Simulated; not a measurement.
# B at a quarter monolayer on different metals

How does the change of the work function by B depend on the metal face under it?

Set-up. Plane waves with PAW datasets (the program's set soft_2), PBE; unreconstructed slabs of 4 or 5 layers at the tabulated experimental lattice constant with the lower two held, one adsorbate in a 2×2 cell relaxed from the site named, 6×6 k-points (12×12 for the clean 1×1 cell), 18 Å of vacuum, dipole correction. The dipole per adsorbate is the change of the cell's dipole; electronegativities are Pauling's.

What came out:

```tsv
system	starting site	electronegativity, adsorbate less metal	clean (eV)	covered (eV)	change (eV)	dipole per adsorbate (D)
B/Pt(111)	fcc	−0.24	5.70	5.48	−0.22	+0.16
B/Ir(111)	fcc	−0.16	5.49	5.40	−0.08	+0.05
B/Au(111)	fcc	−0.50	5.16	5.14	−0.02	+0.08
B/Pt(100)	hollow	−0.24	5.66	5.77	+0.11	−0.08
B/Pd(111)	fcc	−0.16	5.27	5.40	+0.13	−0.10
B/Rh(111)	fcc	−0.24	5.17	5.42	+0.25	−0.18
B/Ru(0001)	fcc	−0.16	5.05	5.31	+0.26	−0.18
B/W(100)	hollow	−0.32	4.14	4.49	+0.35	−0.40
B/Cu(111)	fcc	+0.14	4.79	5.21	+0.42	−0.21
B/Nb(110)	hollow	+0.44	4.49	4.97	+0.47	−0.38
B/W(110)	hollow	−0.32	4.84	5.32	+0.48	−0.38
B/Cu(110)	hollow	+0.14	4.43	4.95	+0.51	−0.61
B/Cu(100)	hollow	+0.14	4.57	5.11	+0.54	−0.38
B/Ag(111)	fcc	+0.11	4.47	5.02	+0.55	−0.41
B/Mg(0001)	fcc	+0.73	3.79	4.35	+0.57	−0.64
B/Hf(0001)	fcc	+0.74	4.33	4.97	+0.63	−0.61
B/Zr(0001)	fcc	+0.71	4.17	4.81	+0.65	−0.62
B/Ti(0001)	fcc	+0.50	4.37	5.10	+0.72	−0.59
```

**Answer.** The change runs from −0.22 eV (B/Pt(111)) to +0.72 eV (B/Ti(0001)); falls of over 0.15 eV: 1, rises: 13, in between: 4. The covered faces span 4.35 to 5.77 eV and the clean ones 3.79 to 5.70 eV; covered follows clean with a slope of 0.57, where 0 would mean that the adsorbate alone sets the work function and 1 a step that doesn't depend on the clean value; the points scatter about that line by 0.14 eV. A positive dipole has its positive end outwards. Worked for B/Ti(0001): −0.59 D is −0.123 e·Å, one in 30.1 Å², and the Helmholtz step −180.95 V·Å × p/A is +0.73 eV against a change of +0.72 eV; what is left is a shift on the thin slab's other side.

Caveats: A quarter monolayer means unlike densities on unlike faces. One starting site was run; real layers may sit elsewhere, sink into the surface or rebuild it. Changes under about 0.15 eV are within the error of slabs this thin. The runs are without spin. The table is a selection: not every member that was run is listed.

Measured cost of this study's runs, whether or not they are used above (PBE, cutoff 420 eV), on shared hosts:

| run | formula | atoms | k-mesh | hardware | runs | wall time |
| --- | --- | --- | --- | --- | --- | --- |
| relaxation of atoms | various | 4 to 37 | 4×4×1 to 12×12×1 | 4 threads of Arm Neoverse V1 | 39 | 3.9 s to 50 min each |
| relaxation of atoms and DOS | various | 17 to 18 | 6×6×1 | 4 threads of Arm Neoverse V1 | 26 | 80 s to 19 min each |
| relaxation of atoms | various | 4 to 46 | 4×4×1 to 12×12×1 | 4 threads of Arm Neoverse V2 | 6 | 12 s to 36 min each |
| relaxation of atoms and DOS | various | 17 to 22 | 6×6×1 | 4 threads of Arm Neoverse V2 | 4 | 2.7 to 11 min each |
| relaxation of atoms | Rh; BRh36; BRh4 | 4 to 37 | 4×4×1 to 12×12×1 | 4 threads of AMD EPYC 7571 | 3 | 26 s to 24 min each |
| relaxation of atoms and DOS | BRh16; BRh8 | 17 to 18 | 6×6×1 | 4 threads of AMD EPYC 7571 | 2 | 5.9 to 14 min each |
| relaxation of atoms | Cu; Cu36B; Cu4B | 4 to 37 | 4×4×1 to 12×12×1 | 4 threads of Intel Xeon Platinum 8488C (Sapphire Rapids) | 3 | 2.6 s to 7.6 min each |
| relaxation of atoms and DOS | Cu16B; Cu8B | 17 to 18 | 6×6×1 | 4 threads of Intel Xeon Platinum 8488C (Sapphire Rapids) | 2 | 1.7 to 3.2 min each |
| relaxation of atoms | Ag; Ag36B; Ag4B | 4 to 37 | 4×4×1 to 12×12×1 | 4 threads of Intel Xeon Platinum 8259CL at 2.50GHz (Skylake/Cascade Lake) | 3 | 16 s to 11 min each |
| relaxation of atoms and DOS | Ag16B; Ag8B | 17 to 18 | 6×6×1 | 4 threads of Intel Xeon Platinum 8259CL at 2.50GHz (Skylake/Cascade Lake) | 2 | 2.6 to 4.8 min each |

[Logs are printed without paths, hosts, clocks, repeated set-up lines and the standing remarks that a program may print on its own settings, such as how far it seeks lower states.]
